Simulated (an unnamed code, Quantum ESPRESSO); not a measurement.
# Cu(111), 3 layers, 2×2 cell, Se on a fcc site: simulated STM images, part 4 of 4

What would a tunnelling microscope show on Cu(111), 3 layers, 2×2 cell, Se on a fcc site at either bias?

Quantum ESPRESSO 7.5; plane-wave DFT, PBEsol, GBRV ultrasoft pseudopotentials; geometry and cross-check by the unnamed code with PAW datasets.

So far. Step 2 (Relaxation with the unnamed code): The relaxation lowers the energy by 20 meV an atom. Held were the atoms numbered 1, 2, 3 and 4; the forces quoted are those on the free ones. Step 4 (Electrostatic potential): The vacuum slopes by 19 meV/Å, alike on both sides: the field of the images of an uncorrected polar slab, so these levels are no clean work functions.

## Step 8: States from -1.5 to 0 eV

The input, ildos2.in:

```
&inputpp
  prefix = 'nscf'
  outdir = './out'
  filplot = 'ildos2.dat'
  plot_num = 10
  emin = 0.2315
  emax = 1.7315
/
```

On the command line:

```console
$ OMP_NUM_THREADS=1 mpirun -n 8 pp.x -in ildos2.in > ildos2.out
```

Hardware: 8 MPI ranks of Arm Neoverse V2, shared host.

This step gave:

```
corrugation, -1.5 to 0 eV, current set at 2.5 Å                                   : 1.263 Å
decay constant κ of the states from -1.5 to 0 eV (the density falls as exp(−2κz)) : 1.373 Å⁻¹
```

Window -1.5 to 0 eV. Planar mean of the window's density against height over the top atom:

| height over the top atom (Å) | planar mean of the window's density (e/Å³) |
| --- | --- |
| 1.50 | 0.00347 |
| 1.70 | 0.00202 |
| 1.90 | 0.00117 |
| 2.10 | 6.7e-4 |
| 2.30 | 3.9e-4 |
| 2.50 | 2.2e-4 |
| 2.70 | 1.3e-4 |
| 2.90 | 7.5e-5 |
| 3.10 | 4.4e-5 |
| 3.30 | 2.6e-5 |
| 3.50 | 1.5e-5 |
| 3.70 | 8.1e-6 |
| 3.90 | 4.2e-6 |
| 4.10 | 2.3e-6 |
| 4.30 | 1.6e-6 |
| 4.50 | 1.5e-6 |
| 4.70 | 1.3e-6 |
| 4.90 | 6.6e-7 |

Tip height over the top atom over a1 and a2. Window -1.5 to 0 eV about the Fermi level; constant current, set by the mean density at 2.5 Å.

Values in Å, 12 rows by 16 columns, each cell a mean:
```
2.47 2.60 2.69 2.74 2.76 2.74 2.70 2.62 2.50 2.34 2.15 1.93 1.81 1.90 2.11 2.31
2.23 2.38 2.48 2.57 2.61 2.62 2.59 2.53 2.44 2.31 2.14 1.94 1.74 1.70 1.83 2.04
1.97 2.11 2.23 2.33 2.40 2.42 2.43 2.39 2.32 2.22 2.09 1.93 1.80 1.73 1.74 1.83
1.97 1.98 2.03 2.09 2.14 2.17 2.19 2.18 2.14 2.09 2.02 1.97 1.96 1.97 1.97 1.97
2.23 2.18 2.11 2.04 1.97 1.93 1.92 1.91 1.91 1.93 1.99 2.06 2.14 2.21 2.24 2.25
2.47 2.44 2.36 2.27 2.14 1.98 1.83 1.72 1.72 1.83 2.00 2.16 2.28 2.38 2.45 2.48
2.65 2.65 2.60 2.51 2.40 2.24 2.05 1.85 1.73 1.82 2.02 2.21 2.37 2.50 2.58 2.64
2.77 2.78 2.76 2.70 2.61 2.48 2.32 2.11 1.92 1.86 2.01 2.22 2.40 2.55 2.66 2.73
2.83 2.86 2.86 2.82 2.76 2.66 2.52 2.34 2.14 1.98 1.99 2.18 2.37 2.55 2.68 2.78
2.83 2.87 2.90 2.88 2.84 2.76 2.65 2.50 2.32 2.12 2.01 2.10 2.28 2.47 2.63 2.75
2.77 2.84 2.88 2.89 2.87 2.82 2.73 2.61 2.44 2.25 2.06 2.00 2.14 2.35 2.53 2.67
2.65 2.75 2.82 2.84 2.84 2.81 2.73 2.63 2.50 2.32 2.12 1.95 1.97 2.16 2.36 2.52
```
Columns: a1 from 0 to 0.979; rows upwards: a2 from 0 to 0.979.

## Step 9: Cross-check with the unnamed code

As a check, the same structure is run in the unnamed code.

Level of this step: plane-wave DFT, PBE, unnamed-code PAW (unnamed code).

The input, input.yaml:

```yaml
crystal:
  lattice:
    - [5.1053109602, 0.0, 0.0]
    - [2.5526554801, 4.4213289857, 0.0]
    - [0.0, 0.0, 21.1684689435]
  atoms:
    - { symbol: Cu, position: [0.1666666667, 0.1666666667, 0.3543005411] }
    - { symbol: Cu, position: [0.1666666667, 0.6666666667, 0.3543005411] }
    - { symbol: Cu, position: [0.6666666667, 0.1666666667, 0.3543005411] }
    - { symbol: Cu, position: [0.6666666667, 0.6666666667, 0.3543005411] }
    - { symbol: Cu, position: [0.3333734782, 0.3333734782, 0.452822516] }
    - { symbol: Cu, position: [0.3333734782, 0.8332530435, 0.452822516] }
    - { symbol: Cu, position: [0.8332530435, 0.3333734782, 0.452822516] }
    - { symbol: Cu, position: [0.8333333333, 0.8333333333, 0.4543878663] }
    - { symbol: Cu, position: [-0.0045564377, -0.0045564377, 0.5523846825] }
    - { symbol: Cu, position: [-0.0045564377, 0.5091128755, 0.5523846825] }
    - { symbol: Cu, position: [0.5091128755, -0.0045564377, 0.5523846825] }
    - { symbol: Cu, position: [0.5, 0.5, 0.5509585842] }
    - { symbol: Se, position: [0.1666666667, 0.1666666667, 0.6371139025] }
kpoints:
  mp_grid: { grid: [12, 12, 1] }
hamiltonian:
  xc: pbe
scf:
  occupations: { method: fermi_dirac, width: 0.05 }
  convergence: { dr2_threshold: 1.0e-08 }
output:
  band_densities:
    - { e_range: [-0.5, 0.0] }
    - { e_range: [0.0, 0.5] }
    - { e_range: [-1.5, 0.0] }
  write_potential: true
  write_density: true
  volumetric_format: npy
```

On the command line:

```console
$ dft run input.yaml --threads 8 --pin off --max-ram 16384MiB --backend cpu --events-out ev --progress --plain --runs-dir out
```

Numbers of over 12 decimals in the logs are rounded to 6 here.

Output:

```text
[...]
Crystal: 13 atoms, lattice volume = 477.820 Å³
Basis set: ecut = 420 eV, 9425 PW (Γ)
Bands: 147, of which v1, the nominal top of the filled ones, is band 122 counted from 1 (121 counted from 0)
Symmetry: 6 space group operations
[...]
k-points: 19 of 144 (time reversal used)
[...]
SCF iter   1: F=—  HF=-84968.716060 eV  |F-HF|=—  |Δ(HF+E_count)|=         —  Δρ=1.93e-3  dr2=4.68e-2  ethr=1.77e-3  ⟨swp⟩=7.1  Hψ=11423  notcnv=0  defer=211
[...]
SCF iter  13: F=-84968.733861 eV  HF=-84968.733861 eV  |F-HF|=1.86e-9  |Δ(HF+E_count)|=   1.08e-8  Δρ=7.15e-7  dr2=2.39e-9  ethr=4.10e-12  ⟨swp⟩=15.5  Hψ=12262  notcnv=0
SCF 1 converged in 13 iterations: F = -84968.733861 eV  dr2 = 2.39e-9
[...]
SCF converged after 13 iterations
Free energy (F): -84968.733861 eV
[...]
Internal energy: -84968.687502 eV  (E = F + TS)
E sigma→0 (E₀):  -84968.710682 eV
Entropy (-TS):   -0.046359 eV (-3.566 meV/atom)
Fermi energy:    2.177267 eV
[...]
--- Band table (eV; the first three rows and the last of 19) ---
  k-point 0: bands = [... 118 lower, 1.1337, 1.2254, 2.1476, 2.4027, 2.4027, 2.7670, 3.3447, 3.3447, ... 21 higher]
  k-point 1: bands = [... 118 lower, 1.1714, 1.3452, 1.9750, 2.2377, 2.3500, 2.7334, 3.0907, 3.2998, ... 21 higher]
  k-point 2: bands = [... 118 lower, 1.2226, 1.2854, 1.7054, 2.2068, 2.2583, 2.5630, 3.0558, 3.3616, ... 21 higher]
  k-point 18: bands = [... 118 lower, 0.5994, 0.6531, 1.3595, 1.6364, 2.1254, 3.6491, 3.6796, 4.5192, ... 21 higher]
--- Band densities, each state counted as filled ---
  window                                       electrons  max residual (eV)  cut levels
  e_range: [-0.5, 0]                            2.291667             1.0e-5           0
  e_range: [0, 0.5]                             2.444444             7.3e-5           0
  e_range: [-1.5, 0]                            9.833333             1.0e-5           0
```

It took 28 s on 8 threads; peak memory 3.3 GiB.

Numbers from this step:

| Property | Result |
| --- | --- |
| free energy | -84968.7339 eV |
| energy at zero smearing | -84968.7107 eV |
| smearing term TS | 0.04636 eV |
| Fermi energy | 2.177 eV |
| corrugation, -0.5 to 0 eV, current set at 3.5 Å | 0.7687 Å |
| decay constant κ of the states from -0.5 to 0 eV (the density falls as exp(−2κz)) | 1.307 Å⁻¹ |
| apparent barrier height (κ/0.512)², -0.5 to 0 eV | 6.511 eV |
| corrugation, 0 to 0.5 eV, current set at 3.5 Å | 0.8262 Å |
| decay constant κ of the states from 0 to 0.5 eV (the density falls as exp(−2κz)) | 1.251 Å⁻¹ |
| apparent barrier height (κ/0.512)², 0 to 0.5 eV | 5.965 eV |
| corrugation, -1.5 to 0 eV, current set at 2.5 Å | 1.235 Å |
| corrugation, -1.5 to 0 eV, current set at 3.5 Å | 0.7186 Å |
| decay constant κ of the states from -1.5 to 0 eV (the density falls as exp(−2κz)) | 1.350 Å⁻¹ |
| apparent barrier height (κ/0.512)², -1.5 to 0 eV | 6.942 eV |

Tip height over the top atom over a1 and a2. Window -0.5 to 0 eV about the Fermi level; constant current, set by the mean density at 3.5 Å.

Ten even steps from '0' (3.07 Å) to '9' (3.83 Å), each cell a mean:
```
566777888888888776655433211101122344
455667777788777776655433211000011233
334555666777777666554433211000000122
223344555566666655544332211000000011
112233344455555554443332211100000001
111222233333444433333222211111100111
111122222222222222222222211111111111
222222221111111111111111222222222222
433333222111110000011111222233334444
554444333221110000000011223334444555
666555544332211000000011223344555566
777766655543321100000011223445566667
777777766655433211000011233455666777
888888877766544322110011233455667788
899999888877655433211111223455677788
999999999887766544322111223445667788
999999999988877654432211223345667788
899999999999887765443222222344566788
899999999999888766544322222234556778
888999999999988776654332212223455677
778899999999988876654432211122344566
677888899999888777655432211111233456
```
Columns: a1 from 0 to 0.972; rows upwards: a2 from 0 to 0.972.

Tip height over the top atom over a1 and a2. Window 0 to 0.5 eV about the Fermi level; constant current, set by the mean density at 3.5 Å.

Values in Å, 12 rows by 16 columns, each cell a mean:
```
3.50 3.59 3.65 3.70 3.71 3.70 3.67 3.61 3.52 3.42 3.30 3.18 3.12 3.16 3.26 3.38
3.33 3.42 3.50 3.56 3.59 3.60 3.59 3.55 3.48 3.39 3.29 3.18 3.10 3.08 3.12 3.22
3.19 3.26 3.33 3.39 3.43 3.45 3.45 3.43 3.39 3.33 3.26 3.19 3.13 3.09 3.10 3.13
3.20 3.21 3.22 3.24 3.26 3.28 3.28 3.28 3.26 3.24 3.22 3.20 3.20 3.20 3.20 3.20
3.35 3.32 3.28 3.23 3.18 3.15 3.13 3.12 3.13 3.15 3.19 3.24 3.29 3.33 3.35 3.36
3.51 3.49 3.44 3.37 3.28 3.18 3.09 3.04 3.03 3.09 3.18 3.28 3.37 3.44 3.49 3.51
3.65 3.64 3.60 3.54 3.45 3.34 3.22 3.11 3.04 3.07 3.18 3.30 3.42 3.52 3.58 3.63
3.73 3.74 3.73 3.68 3.61 3.51 3.39 3.26 3.15 3.11 3.18 3.30 3.44 3.55 3.64 3.70
3.78 3.80 3.80 3.78 3.72 3.65 3.54 3.42 3.28 3.19 3.19 3.28 3.42 3.54 3.65 3.72
3.78 3.82 3.83 3.83 3.79 3.73 3.64 3.54 3.40 3.28 3.21 3.25 3.36 3.49 3.61 3.70
3.73 3.79 3.82 3.83 3.81 3.77 3.70 3.61 3.49 3.36 3.25 3.21 3.28 3.40 3.53 3.64
3.63 3.71 3.76 3.79 3.79 3.76 3.71 3.63 3.53 3.41 3.28 3.19 3.19 3.28 3.41 3.53
```
Columns: a1 from 0 to 0.972; rows upwards: a2 from 0 to 0.972.

## Step 10: Self-consistent run, with conv_thr = 1e-06, mixing_mode = plain, mixing_beta = 0.1 and electron_maxstep = 100

A sensitivity test on the input.

Level of this step: plane-wave DFT, PBEsol, GBRV ultrasoft pseudopotentials (Quantum ESPRESSO 7.5).

The input, scf.w0.in:

```
&control
  prefix = 'scf.w0'
  outdir = './out'
  pseudo_dir = './pseudo'
  calculation = 'scf'
  tprnfor = .true.
/
&system
  ibrav = 0
  nat = 13
  ntyp = 2
  ecutwfc = 40
  ecutrho = 200
  occupations = 'smearing'
  smearing = 'gaussian'
  degauss = 0.01
/
&electrons
  conv_thr = 1e-06
  mixing_beta = 0.1
  electron_maxstep = 100
  mixing_mode = 'plain'
/
ATOMIC_SPECIES
  Cu  63.5460  cu_pbesol_v1.2.uspp.F.UPF
  Se  78.9710  se_pbesol_v1.uspp.F.UPF
CELL_PARAMETERS angstrom
  5.10531096016979 0.00000000000000 0.00000000000000
  2.55265548008490 4.42132898572616 0.00000000000000
  0.00000000000000 0.00000000000000 21.16846894350000
ATOMIC_POSITIONS crystal
  Cu  0.166666666667 0.166666666667 0.354300541100
  Cu  0.166666666667 0.666666666667 0.354300541100
  Cu  0.666666666667 0.166666666667 0.354300541100
  Cu  0.666666666667 0.666666666667 0.354300541100
  Cu  0.333373478241 0.333373478241 0.452822515967
  Cu  0.333373478241 0.833253043518 0.452822515967
  Cu  0.833253043518 0.333373478241 0.452822515967
  Cu  0.833333333333 0.833333333333 0.454387866285
  Cu  -0.004556437725 -0.004556437725 0.552384682502
  Cu  -0.004556437725 0.509112875450 0.552384682502
  Cu  0.509112875450 -0.004556437725 0.552384682502
  Cu  0.500000000000 0.500000000000 0.550958584205
  Se  0.166666666667 0.166666666667 0.637113902486
K_POINTS automatic
  6 6 1 0 0 0
```

On the command line:

```console
$ OMP_NUM_THREADS=1 mpirun -n 8 pw.x -nk 2 -in scf.w0.in > scf.w0.out
```

Output:

```text
[banner, memory and clock lines left out]
Program PWSCF v.7.5 starts
[citation notice left out]

[...]
Message from routine setup:
[...]
bravais-lattice index     =            0
     lattice parameter (alat)  =       9.6476  a.u.
     unit-cell volume          =    3224.4903 (a.u.)^3
     number of atoms/cell      =           13
     number of atomic types    =            2
     number of electrons       =       234.00
     number of Kohn-Sham states=          140
     kinetic-energy cutoff     =      40.0000  Ry
     charge density cutoff     =     200.0000  Ry
     scf convergence threshold =      1.0E-06
     mixing beta               =       0.1000
     number of iterations used =            8  plain     mixing
     Exchange-correlation= SLA  PW   PSX  PSC
                           (   1   4  10   8   0   0   0)

[...]
PseudoPot. # 1 for Cu read from file:
     ./pseudo/cu_pbesol_v1.2.uspp.F.UPF
     Pseudo is Ultrasoft + core correction, Zval = 19.0
     Generated by new atomic code, or converted to UPF format
     Using radial grid of  867 points,  6 beta functions with:
                l(1) =   0
                l(2) =   0
                l(3) =   1
                l(4) =   1
                l(5) =   2
                l(6) =   2
     Q(r) pseudized with  8 coefficients,  rinner =    1.150   1.150   1.150
                                                       1.150   1.150

     PseudoPot. # 2 for Se read from file:
     ./pseudo/se_pbesol_v1.uspp.F.UPF
     Pseudo is Ultrasoft + core correction, Zval =  6.0
     Generated by new atomic code, or converted to UPF format
     Using radial grid of  877 points,  6 beta functions with:
                l(1) =   0
                l(2) =   0
                l(3) =   1
                l(4) =   1
                l(5) =   2
                l(6) =   2
     Q(r) pseudized with  8 coefficients,  rinner =    1.300   1.300   1.300
                                                       1.300   1.300

     atomic species   valence    mass     pseudopotential
     Cu               19.00    63.54600     Cu( 1.00)
     Se                6.00    78.97100     Se( 1.00)

      6 Sym. Ops. (no inversion) found ( 4 have fractional translation)

[...]
number of k points=     7  Gaussian smearing, width (Ry)=  0.0100
[...]
Dense  grid:   154105 G-vectors     FFT dimensions: (  48,  48, 192)

     Smooth grid:   110243 G-vectors     FFT dimensions: (  40,  40, 162)

     Initial potential from superposition of free atoms

     starting charge     221.9999, renormalised to     234.0000

     negative rho (up, down):  4.609E-04 0.000E+00
     Starting wfcs are  160 randomized atomic wfcs

     Self-consistent Calculation

     iteration #  1     ecut=    40.00 Ry     beta= 0.10
     Davidson diagonalization with overlap
     ethr =  1.00E-02,  avg # of iterations =  9.0

     total energy              =   -4862.30270166 Ry
     estimated scf accuracy    <     200.14774458 Ry

     iteration #  2     ecut=    40.00 Ry     beta= 0.10
[...]
total energy              =   -4858.01122440 Ry
     estimated scf accuracy    <    1327.57708338 Ry

     iteration #  3     ecut=    40.00 Ry     beta= 0.10
[...]
total energy              =   -4885.07634261 Ry
     estimated scf accuracy    <      15.79252553 Ry

     iteration #  4     ecut=    40.00 Ry     beta= 0.10
[...]
total energy              =   -4884.81459351 Ry
     estimated scf accuracy    <       4.26174626 Ry

     iteration #  5     ecut=    40.00 Ry     beta= 0.10
[...]
total energy              =   -4885.16735619 Ry
     estimated scf accuracy    <       0.74874908 Ry

     iteration #  6     ecut=    40.00 Ry     beta= 0.10
[...]
total energy              =   -4885.19534906 Ry
     estimated scf accuracy    <       0.20166805 Ry

[...]
iteration # 16     ecut=    40.00 Ry     beta= 0.10
[...]
negative rho (up, down):  7.585E-04 0.000E+00

[...]
total energy              =   -4885.18260480 Ry
     estimated scf accuracy    <       0.00000721 Ry

     iteration # 17     ecut=    40.00 Ry     beta= 0.10
[...]
negative rho (up, down):  7.396E-04 0.000E+00

[...]
total energy              =   -4885.18261388 Ry
     estimated scf accuracy    <       0.00000398 Ry

     iteration # 18     ecut=    40.00 Ry     beta= 0.10
[...]
negative rho (up, down):  8.042E-04 0.000E+00

[...]
total energy              =   -4885.18262284 Ry
     estimated scf accuracy    <       0.00000183 Ry

     iteration # 19     ecut=    40.00 Ry     beta= 0.10
[...]
negative rho (up, down):  4.329E-04 0.000E+00

[...]
End of self-consistent calculation

          k = 0.0000 0.0000 0.0000 ( 13797 PWs)   bands (ev):

  -110.5868-110.5057-110.4978-110.4978-110.4611-110.4540-110.4540-110.2603
  -110.2184-110.2116-110.2116-110.1632 -68.1620 -68.1355 -68.1355 -68.1164
   -68.0912 -68.0912 -68.0664 -68.0535 -68.0535 -68.0248 -68.0205 -68.0161
   -68.0161 -67.9909 -67.9909 -67.9877 -67.9787 -67.9787 -67.9781 -67.9728
   -67.9728 -67.8573 -67.8573 -67.8298 -67.7879 -67.7879 -67.7764 -67.7564
   -67.7534 -67.7534 -67.7380 -67.7380 -67.7074 -67.7010 -67.7010 -67.6726
   -11.2401  -6.9444  -4.9926  -3.5768  -3.1249  -3.0595  -3.0595  -3.0051
    -3.0051  -2.9087  -2.6497  -2.5292  -2.5292  -2.4426  -2.4426  -2.4038
    -1.9507  -1.9313  -1.9313  -1.4259  -1.4259  -1.4217  -1.3559  -1.3559
    -1.3471  -1.2452  -1.2184  -1.2184  -1.0829  -1.0829  -1.0371  -1.0144
    -1.0074  -1.0074  -0.9413  -0.9413  -0.7139  -0.6803  -0.6803  -0.4521
    -0.4466  -0.4466  -0.3317  -0.3317  -0.2163  -0.2163  -0.0772  -0.0684
    -0.0684   0.0425   0.0593   0.0593   0.1219   0.1219   0.1441   0.1719
     0.1802   0.1802   0.2375   0.2808   0.2808   0.4058   0.4058   0.4225
     0.6948   0.6948   0.7798   1.6843   1.9494   1.9494   2.3080   2.8899
     2.8899   3.1099   3.2339   3.2339   4.6814   6.1813   6.1813   6.2089
     6.3801   6.8005   7.1662   7.4513   7.4513   7.9827   8.0732   8.5910
     8.7487   8.7487   9.2832  10.3038

          k = 0.0000 0.1925 0.0000 ( 13789 PWs)   bands (ev):

  -110.5868-110.5053-110.4982-110.4978-110.4607-110.4544-110.4540-110.2602
  -110.2181-110.2121-110.2116-110.1632 -68.1607 -68.1344 -68.1332 -68.1150
   -68.0919 -68.0903 -68.0624 -68.0528 -68.0519 -68.0235 -68.0224 -68.0177
   -68.0143 -67.9932 -67.9913 -67.9882 -67.9819 -67.9811 -67.9786 -67.9743
   -67.9726 -67.8551 -67.8529 -67.8259 -67.7912 -67.7876 -67.7778 -67.7586
   -67.7564 -67.7546 -67.7390 -67.7383 -67.7070 -67.7014 -67.7010 -67.6726
   -11.2197  -6.7338  -4.8137  -3.4316  -3.3032  -3.0514  -3.0200  -3.0037
    -2.9183  -2.8383  -2.5915  -2.4864  -2.4543  -2.3870  -2.3616  -2.3001
    -1.9428  -1.9020  -1.8958  -1.5201  -1.5127  -1.4286  -1.3807  -1.3501
    -1.3061  -1.2853  -1.2643  -1.1787  -1.1430  -1.1045  -1.1009  -1.0343
    -1.0040  -0.9699  -0.9630  -0.8735  -0.8624  -0.8026  -0.7446  -0.5482
    -0.5374  -0.4600  -0.4381  -0.3799  -0.3425  -0.2464  -0.2287  -0.1621
    -0.1470  -0.0831  -0.0548  -0.0051   0.0022   0.0241   0.0580   0.1045
     0.1101   0.1162   0.1407   0.1963   0.2125   0.2684   0.3029   0.3204
     0.3561   0.7922   0.8456   1.2621   1.7565   1.8099   2.1080   2.5967
     2.9004   3.6647   4.0993   4.1284   5.0905   6.4070   6.4393   6.5327
     6.6863   7.0327   7.3110   7.5369   7.5994   8.1014   8.5388   8.7010
     9.0037   9.0897   9.5778  10.2012

[...]
the Fermi energy is     1.7510 ev

!    total energy              =   -4885.18264048 Ry
     estimated scf accuracy    <       0.00000037 Ry
     smearing contrib. (-TS)   =      -0.00613485 Ry
     internal energy E=F+TS    =   -4885.17650562 Ry

     The total energy is F=E-TS. E is the sum of the following terms:
     one-electron contribution =  -31407.87384597 Ry
     hartree contribution      =   15723.37714851 Ry
     xc contribution           =    -489.71685513 Ry
     ewald contribution        =   11289.03704697 Ry

     convergence has been achieved in  19 iterations

     negative rho (up, down):  4.329E-04 0.000E+00

     Forces acting on atoms (cartesian axes, Ry/au):

     atom    1 type  1   force =     0.00000000    0.00000000    0.01370072
     atom    2 type  1   force =     0.00069858   -0.00040333    0.00884960
     atom    3 type  1   force =     0.00000000    0.00080665    0.00884960
     atom    4 type  1   force =    -0.00069858   -0.00040333    0.00884960
     atom    5 type  1   force =     0.00048424    0.00027958   -0.00004843
     atom    6 type  1   force =     0.00000000   -0.00055915   -0.00004843
     atom    7 type  1   force =    -0.00048424    0.00027958   -0.00004843
     atom    8 type  1   force =     0.00000000    0.00000000    0.00109980
     atom    9 type  1   force =     0.00227672    0.00131447   -0.00397507
     atom   10 type  1   force =     0.00000000   -0.00262893   -0.00397507
     atom   11 type  1   force =    -0.00227672    0.00131447   -0.00397507
     atom   12 type  1   force =     0.00000000    0.00000000   -0.00835432
     atom   13 type  2   force =     0.00000000    0.00000000   -0.02092450

     Total force =     0.031663     Total SCF correction =     0.003410
     SCF correction compared to forces is large: reduce conv_thr to get better values

[...]
```

Beside the run it was changed from:

| quantity | this run | unchanged run | difference |
| --- | --- | --- | --- |
| free energy (eV) | -66466.30 | -66466.30 | 2.3e-6 |
| SCF iterations | 19 | 19 |  |

The free energy moves by +0.00018 meV an atom.

## Step 11: Summary of results

```yaml
corrugation_0_to_0p5_ev_current_set_at_3p5_a: 0.97 Å
corrugation_minus_1p5_to_0_ev_current_set_at_2p5_a: 1.26 Å
```

What this shows: The largest range of heights, 1.26 Å, belongs to the window -1.5 to 0 eV. For filled states (-0.5 to 0 eV) the brightest point lies 0.1 Å, in the plane, from a top Se atom, and the map's contrast (largest over least) is 21. For empty states (0 to 0.5 eV) the brightest point lies 0.0 Å, in the plane, from a top Se atom, and the map's contrast (largest over least) is 21. Corrugations from the two codes differ by at most 0.15 Å; the cause was not traced. The unnamed code ran under PBE. The images are Tersoff-Hamann maps for an s-wave tip at heights below those of a real microscope, with no tip-induced band bending.

[Logs are printed without paths, hosts, clocks, repeated set-up lines and the standing remarks that a program may print on its own settings, such as how far it seeks lower states.]

[Hosts, paths, dates, database ids (printed as entryN), source tags and the programs' standing remarks are cut or masked in the printed files.]

[Maps of the electrostatic potential energy from the unnamed code leave out the sawtooth potential of an applied field or a dipole correction, so their vacuum need not be flat; planar profiles and work functions include it.]
